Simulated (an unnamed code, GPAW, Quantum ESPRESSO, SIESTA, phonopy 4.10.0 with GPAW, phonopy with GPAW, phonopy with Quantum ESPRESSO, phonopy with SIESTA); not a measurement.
# K3Sc (Pm-3m): frozen phonons in the unit cell, part 2 of 3

Aim: the zone-centre modes of K3Sc (Pm-3m) from the forces on displaced atoms, in more than one program.

Quantum ESPRESSO 7.5; DFT LDA, scalar-relativistic, plane waves, JTH PAW pseudopotentials (first level; the others are named where they enter).

So far, highest optical zone-centre mode (no LO-TO term) (cm⁻¹): step 5 (force constants by phonopy, Quantum ESPRESSO LDA (own cell)) 119.

The structure was built from a prototype and need not be the compound's stable phase.

**8. Force constants by phonopy, GPAW LDA (own cell)**

Level of this step: DFT LDA, scalar-relativistic, plane waves, GPAW PAW setups (phonopy 4.10.0 with GPAW).

File phonons.py:

```python
import numpy as np
import phonopy

ph = phonopy.load('phonopy_disp.yaml', produce_fc=False, is_nac=False)
f = np.load('forces.npy')
ph.forces = f - f.mean(axis=1, keepdims=True)
ph.produce_force_constants()
ph.symmetrize_force_constants()
ph.run_qpoints([[0, 0, 0]])
print('THz', np.round(ph.qpoints.frequencies[0], 3))
ph.set_irreps([0, 0, 0], degeneracy_tolerance=0.05)
ph.show_irreps()
```

Run with:

```sh
$ python phonons.py
```

What it wrote:

```text
THz [-0.     0.     0.     2.315  2.315  2.315  2.533  2.533  2.533  3.588
  3.588  3.588]

-------------------------------
  Irreducible representations
-------------------------------
q-point: [0. 0. 0.]
Point group: m-3m
Point group at q-point: m-3m

Original rotation matrices:

     1         2         3         4         5         6
 --------  --------  --------  --------  --------  --------
  1  0  0  -1  0  0   0 -1  0   0  1  0  -1  0  0   1  0  0
  0  1  0   0 -1  0   1  0  0  -1  0  0   0 -1  0   0  1  0
  0  0  1   0  0 -1   0  0  1   0  0 -1   0  0  1   0  0 -1

     7         8         9        10        11        12
 --------  --------  --------  --------  --------  --------
  0  1  0   0 -1  0   1  0  0  -1  0  0   0 -1  0   0  1  0
 -1  0  0   1  0  0   0 -1  0   0  1  0  -1  0  0   1  0  0
  0  0  1   0  0 -1   0  0 -1   0  0  1   0  0 -1   0  0  1

    13        14        15        16        17        18
 --------  --------  --------  --------  --------  --------
 -1  0  0   1  0  0   0  1  0   0 -1  0   0  0  1   0  0 -1
  0  1  0   0 -1  0   1  0  0  -1  0  0   1  0  0  -1  0  0
  0  0 -1   0  0  1   0  0 -1   0  0  1   0  1  0   0 -1  0

    19        20        21        22        23        24
 --------  --------  --------  --------  --------  --------
  0  0  1   0  0 -1   0  0  1   0  0 -1   0  0  1   0  0 -1
  0 -1  0   0  1  0  -1  0  0   1  0  0   0  1  0   0 -1  0
  1  0  0  -1  0  0   0 -1  0   0  1  0  -1  0  0   1  0  0

    25        26        27        28        29        30
 --------  --------  --------  --------  --------  --------
  0  0 -1   0  0  1   0  0 -1   0  0  1   0  0 -1   0  0  1
  1  0  0  -1  0  0   0 -1  0   0  1  0  -1  0  0   1  0  0
  0 -1  0   0  1  0  -1  0  0   1  0  0   0  1  0   0 -1  0

    31        32        33        34        35        36
 --------  --------  --------  --------  --------  --------
  0  0 -1   0  0  1   0  1  0   0 -1  0   1  0  0  -1  0  0
[...]
37        38        39        40        41        42
 --------  --------  --------  --------  --------  --------
[...]
43        44        45        46        47        48
 --------  --------  --------  --------  --------  --------
[...]
Transformation matrix:

 1.000  0.000  0.000
 0.000  1.000  0.000
 0.000  0.000  1.000

Rotation matrices after transformation matrix:

     E         i        C4        S4       C4^2       sgh
 --------  --------  --------  --------  --------  --------
[...]
C4        S4       C4^2       sgh       C2        sgd
 --------  --------  --------  --------  --------  --------
[...]
C4^2       sgh       C2        sgd       C3        S6
 --------  --------  --------  --------  --------  --------
[...]
C2        sgd       C3        S6        C4        S4
 --------  --------  --------  --------  --------  --------
[...]
C3        S6        C2        sgd       C3        S6
 --------  --------  --------  --------  --------  --------
[...]
C4        S4        C3        S6        C4        S4
 --------  --------  --------  --------  --------  --------
[...]
0  1  0   0 -1  0   0  0  1   0  0 -1   0  0  1   0  0 -1
  1  0  0  -1  0  0   1  0  0  -1  0  0   0 -1  0   0  1  0

    C3        S6        C2        sgd       C3        S6
 --------  --------  --------  --------  --------  --------
  0 -1  0   0  1  0  -1  0  0   1  0  0   0 -1  0   0  1  0
  0  0  1   0  0 -1   0  0  1   0  0 -1   0  0 -1   0  0  1
 -1  0  0   1  0  0   0  1  0   0 -1  0   1  0  0  -1  0  0

    C2        sgd       C3        S6        C4        S4
 --------  --------  --------  --------  --------  --------
 -1  0  0   1  0  0   0  1  0   0 -1  0   1  0  0  -1  0  0
  0  0 -1   0  0  1   0  0 -1   0  0  1   0  0 -1   0  0  1
  0 -1  0   0  1  0  -1  0  0   1  0  0   0  1  0   0 -1  0

Character table:

  1 (  -0.000): T1u
    ( 3,   0.0) ( 3, 180.0) ( 1,   0.0) ( 1, 180.0) ( 1, 180.0) ( 1,   0.0)
    ( 1,   0.0) ( 1, 180.0) ( 1, 180.0) ( 1,   0.0) ( 1, 180.0) ( 1,   0.0)
    ( 1, 180.0) ( 1,   0.0) ( 1, 180.0) ( 1,   0.0) ( 0,   0.0) ( 0,   0.0)
    ( 1, 180.0) ( 1,   0.0) ( 0,   0.0) ( 0,   0.0) ( 1,   0.0) ( 1, 180.0)
    ( 0,   0.0) ( 0,   0.0) ( 1, 180.0) ( 1,   0.0) ( 0,   0.0) ( 0,   0.0)
    ( 1,   0.0) ( 1, 180.0) ( 0,   0.0) ( 0,   0.0) ( 1,   0.0) ( 1, 180.0)
    ( 0,   0.0) ( 0,   0.0) ( 1, 180.0) ( 1,   0.0) ( 0,   0.0) ( 0,   0.0)
    ( 1, 180.0) ( 1,   0.0) ( 0,   0.0) ( 0,   0.0) ( 1,   0.0) ( 1, 180.0)

  4 (   2.315): T2u
    ( 3,   0.0) ( 3, 180.0) ( 1, 180.0) ( 1,   0.0) ( 1, 180.0) ( 1,   0.0)
    ( 1, 180.0) ( 1,   0.0) ( 1, 180.0) ( 1,   0.0) ( 1,   0.0) ( 1, 180.0)
    ( 1, 180.0) ( 1,   0.0) ( 1,   0.0) ( 1, 180.0) ( 0,   0.0) ( 0,   0.0)
    ( 1,   0.0) ( 1, 180.0) ( 0,   0.0) ( 0,   0.0) ( 1, 180.0) ( 1,   0.0)
    ( 0,   0.0) ( 0,   0.0) ( 1,   0.0) ( 1, 180.0) ( 0,   0.0) ( 0,   0.0)
    ( 1, 180.0) ( 1,   0.0) ( 0,   0.0) ( 0,   0.0) ( 1, 180.0) ( 1,   0.0)
    ( 0,   0.0) ( 0,   0.0) ( 1,   0.0) ( 1, 180.0) ( 0,   0.0) ( 0,   0.0)
    ( 1,   0.0) ( 1, 180.0) ( 0,   0.0) ( 0,   0.0) ( 1, 180.0) ( 1,   0.0)

  7 (   2.533): T1u
[...]
10 (   3.588): T1u
    ( 3,   0.0) ( 3, 180.0) ( 1,   0.0) ( 1, 180.0) ( 1, 180.0) ( 1,   0.0)
    ( 1,   0.0) ( 1, 180.0) ( 1, 180.0) ( 1,   0.0) ( 1, 180.0) ( 1,   0.0)
    ( 1, 180.0) ( 1,   0.0) ( 1, 180.0) ( 1,   0.0) ( 0,   0.0) ( 0,   0.0)
    ( 1, 180.0) ( 1,   0.0) ( 0,   0.0) ( 0,   0.0) ( 1,   0.0) ( 1, 180.0)
    ( 0,   0.0) ( 0,   0.0) ( 1, 180.0) ( 1,   0.0) ( 0,   0.0) ( 0,   0.0)
    ( 1,   0.0) ( 1, 180.0) ( 0,   0.0) ( 0,   0.0) ( 1,   0.0) ( 1, 180.0)
    ( 0,   0.0) ( 0,   0.0) ( 1, 180.0) ( 1,   0.0) ( 0,   0.0) ( 0,   0.0)
    ( 1, 180.0) ( 1,   0.0) ( 0,   0.0) ( 0,   0.0) ( 1,   0.0) ( 1, 180.0)
```

Worked out from the results:

```yaml
highest_optical_zone_centre_mode_no_lo_to_term: 119.7 cm⁻¹
lowest_optical_zone_centre_mode: 77.21 cm⁻¹
```

No LO-TO term; unit eigenvectors of the mass-weighted matrix. Modes at Γ, with each element's share of the kinetic energy:

| mode | frequency (cm⁻¹) | symmetry | Sc % | K % |
| --- | --- | --- | --- | --- |
| 1 | 0.0 | T1u | 28 | 72 |
| 2 | 0.0 | T1u | 28 | 72 |
| 3 | 0.0 | T1u | 28 | 72 |
| 4 | 77.2 | T2u | 0 | 100 |
| 5 | 77.2 | T2u | 0 | 100 |
| 6 | 77.2 | T2u | 0 | 100 |
| 7 | 84.5 | T1u | 50 | 50 |
| 8 | 84.5 | T1u | 50 | 50 |
| 9 | 84.5 | T1u | 50 | 50 |
| 10 | 119.7 | T1u | 23 | 77 |
| 11 | 119.7 | T1u | 23 | 77 |
| 12 | 119.7 | T1u | 23 | 77 |

The highest optical mode goes from 119.5 cm⁻¹ in the first level to 119.7 cm⁻¹, in a cell 0.2 % smaller.

**9. The two compared: Quantum ESPRESSO LDA JTH PAW 40 (own cell) and GPAW LDA 600 (own cell)**

Modes are matched by rank at each shared wavevector, so modes of unlike symmetry can be paired where their order differs.

Numbers from this step:

- root-mean-square difference: 0.17 cm⁻¹
- largest difference: 0.21 cm⁻¹

Mode numbers are those of the first run; the acoustic modes at Γ are left out. Frequencies side by side, by row:

| q (reciprocal lattice) | mode | Quantum ESPRESSO LDA JTH PAW 40 (own cell) (cm⁻¹) | GPAW LDA 600 (own cell) (cm⁻¹) |
| --- | --- | --- | --- |
| 0 0 0 | 4 | 77.05 | 77.21 |
| 0 0 0 | 5 | 77.05 | 77.21 |
| 0 0 0 | 6 | 77.05 | 77.21 |
| 0 0 0 | 7 | 84.39 | 84.51 |
| 0 0 0 | 8 | 84.39 | 84.51 |
| 0 0 0 | 9 | 84.39 | 84.51 |
| 0 0 0 | 10 | 119.5 | 119.7 |
| 0 0 0 | 11 | 119.5 | 119.7 |
| 0 0 0 | 12 | 119.5 | 119.7 |

The largest difference on the solved modes is 0.21 cm⁻¹, 0.18 % of the first level's highest frequency.

**10. Relaxing the cell, SIESTA LDA DZP**

A level has its own equilibrium cell, which is sought here; levels that aren't relaxed below take the first one's cell. Strictly confined atomic orbitals (DZP) keep the basis small; forces then carry an error of the basis and a ripple from the real-space grid.

This step: DFT LDA, numerical atomic orbitals (DZP), PseudoDojo norm-conserving pseudopotentials converted to PSML (SIESTA 5.4.2).

File relax.py:

```python
import os
import numpy as np
from ase.io import read, write
from ase.units import Rydberg
from ase.calculators.siesta import Siesta
from ase.calculators.siesta.parameters import Species
from ase.constraints import FixSymmetry
from ase.optimize import BFGS
from ase.filters import FrechetCellFilter

def calculator(label):
    return Siesta(label='siesta', directory=label, command='mpirun -n 4 siesta < PREFIX.fdf > PREFIX.out', xc='PW92', basis_set='DZP',
                  energy_shift=0.005 * Rydberg, mesh_cutoff=800 * Rydberg, spin='non-polarized', pseudo_path=os.path.abspath('pseudo'), symlink_pseudos=True,
                  species=[Species(symbol=e, basis_set='DZP', pseudopotential=e + '.psml') for e in ['Sc', 'K']],
                  fdf_arguments={'kgrid.MonkhorstPack': ['8 0 0 0.0', '0 8 0 0.0', '0 0 8 0.0'], 'SCF.DM.Tolerance': 1e-6, 'MaxSCFIterations': 200, 'SCF.MustConverge': True,
                                 'ElectronicTemperature': '0.1 eV', 'SCF.Mixer.Weight': 0.2, 'SCF.Mixer.History': 8, 'Diag.ParallelOverK': True,
                                 'Grid.CellSampling': ['0.5 0.5 0.0', '0.5 0.0 0.5', '0.0 0.5 0.5']})

atoms = read('POSCAR')
atoms.set_constraint(FixSymmetry(atoms, symprec=1e-3))
atoms.calc = calculator('relax')
opt = BFGS(FrechetCellFilter(atoms), trajectory='relax.traj')
if not opt.run(fmax=0.002, steps=80):
    raise RuntimeError('relaxation not converged')
print('cell', atoms.cell.cellpar().round(4), 'volume per atom', round(atoms.get_volume() / len(atoms), 4))
```

File POSCAR:

```
Sc K 
 1.0000000000000000
     5.7438577999999989    0.0000000000000000    0.0000000000000000
     0.0000000000000000    5.7438577999999989    0.0000000000000000
     0.0000000000000000    0.0000000000000000    5.7438577999999989
 Sc  K  
   1   3
Direct
  0.0000000000000000  0.0000000000000000  0.0000000000000000
  0.0000000000000000  0.5000000000000000  0.5000000000000000
  0.5000000000000000  0.0000000000000000  0.5000000000000000
  0.5000000000000000  0.5000000000000000  0.0000000000000000
```

Run with:

```sh
$ python relax.py
```

What it wrote:

```text
[clock times left out]
Step          Energy          fmax
BFGS:    0    -3754.337563        0.209025
BFGS:    1    -3754.339399        0.202509
BFGS:    2    -3754.368990        0.015975
BFGS:    3    -3754.369173        0.000616
cell [ 5.8948  5.8948  5.8948 90.     90.     90.    ] volume per atom 51.2087
```

Relaxation path:

| step | energy less that of the first step (eV) | volume (Å³) |
| --- | --- | --- |
| 1 | 0.0000 | 189.50 |
| 2 | -0.0018 | 189.93 |
| 3 | -0.0314 | 203.62 |
| 4 | -0.0316 | 204.83 |

| conventional cell, symmetrised | before | after | change |
| --- | --- | --- | --- |
| a (Å) | 5.744 | 5.895 | +2.6 % |
| b (Å) | 5.744 | 5.895 | +2.6 % |
| c (Å) | 5.744 | 5.895 | +2.6 % |
| volume (Å³/atom) | 47.38 | 51.21 | +8.1 % |

The relaxed structure:

```
Sc K
1.0
     5.89478    0.00000    0.00000
     0.00000    5.89478    0.00000
     0.00000    0.00000    5.89478
Sc K
1 3
Direct
  0.00000 0.00000 0.00000
  0.00000 0.50000 0.50000
  0.50000 0.00000 0.50000
  0.50000 0.50000 0.00000
```

Numbers from this step:

```
volume per atom : 51.21 Å³
```

Its volume is 8.1 % above that of the first level, more than one functional should allow: the basis or the potentials of one of the two are at fault.

**11. Displaced cells, SIESTA LDA DZP (own cell)**

File forces.py:

```python
import os
import numpy as np
from ase.io import read, write
from ase.units import Rydberg
from ase.calculators.siesta import Siesta
from ase.calculators.siesta.parameters import Species
from glob import glob

def calculator(label):
    return Siesta(label='siesta', directory=label, command='mpirun -n 4 siesta < PREFIX.fdf > PREFIX.out', xc='PW92', basis_set='DZP',
                  energy_shift=0.005 * Rydberg, mesh_cutoff=800 * Rydberg, spin='non-polarized', pseudo_path=os.path.abspath('pseudo'), symlink_pseudos=True,
                  species=[Species(symbol=e, basis_set='DZP', pseudopotential=e + '.psml') for e in ['Sc', 'K']],
                  fdf_arguments={'kgrid.MonkhorstPack': ['8 0 0 0.0', '0 8 0 0.0', '0 0 8 0.0'], 'SCF.DM.Tolerance': 1e-6, 'MaxSCFIterations': 200, 'SCF.MustConverge': True,
                                 'ElectronicTemperature': '0.1 eV', 'SCF.Mixer.Weight': 0.2, 'SCF.Mixer.History': 8, 'Diag.ParallelOverK': True,
                                 'Grid.CellSampling': ['0.5 0.5 0.0', '0.5 0.0 0.5', '0.0 0.5 0.5']})

forces = []
for name in sorted(glob('POSCAR-*')):
    atoms = read(name, format='vasp')
    atoms.calc = calculator(name.replace('POSCAR', 'disp'))
    forces.append(atoms.get_forces())
    print(name, 'energy', round(atoms.get_potential_energy(), 6), 'eV  largest force', round(float(abs(forces[-1]).max()), 5), 'eV/A', flush=True)
np.save('forces.npy', np.array(forces))
```

File POSCAR:

```
Sc K 
 1.0000000000000000
     5.8947843999999980    0.0000000000000000    0.0000000000000000
     0.0000000000000000    5.8947843999999980    0.0000000000000000
     0.0000000000000000    0.0000000000000000    5.8947843999999980
 Sc  K  
   1   3
Direct
  0.0000000000000000  0.0000000000000000  0.0000000000000000
  0.0000000000000000  0.5000000000000000  0.5000000000000000
  0.5000000000000000  0.0000000000000000  0.5000000000000000
  0.5000000000000000  0.5000000000000000  0.0000000000000000
```

File displace.py:

```python
import phonopy
from phonopy.interface.calculator import read_crystal_structure, write_supercells_with_displacements

cell, info = read_crystal_structure('POSCAR', interface_mode='vasp')
ph = phonopy.Phonopy(cell, supercell_matrix=[1, 1, 1], primitive_matrix='P')
ph.generate_displacements(distance=0.01)
write_supercells_with_displacements('vasp', ph.supercell, ph.supercells_with_displacements)
ph.save('phonopy_disp.yaml')
print(len(ph.supercells_with_displacements), 'displaced supercells of', len(ph.supercell), 'atoms')
```

Run with:

```sh
$ python displace.py
$ python forces.py
```

What it wrote:

```text
POSCAR-001 energy -3754.09071 eV  largest force 0.01011 eV/A
POSCAR-002 energy -3754.090714 eV  largest force 0.00707 eV/A
```

Numbers from this step:

```
net force left over, by displaced cell : 9.00e-5, 1.00e-5 eV/Å
```

The largest force components lie between 0.0071 and 0.010 eV/Å.

[end of part 2 of 3]

[Host names and launcher messages were left out of these logs when they were recorded.]

[Logs are printed without paths, hosts, clocks, repeated set-up lines and the standing remarks that a program may print on its own settings, such as how far it seeks lower states.]

[Hosts, paths, dates, database ids (printed as entryN), source tags and the programs' standing remarks are cut or masked in the printed files.]
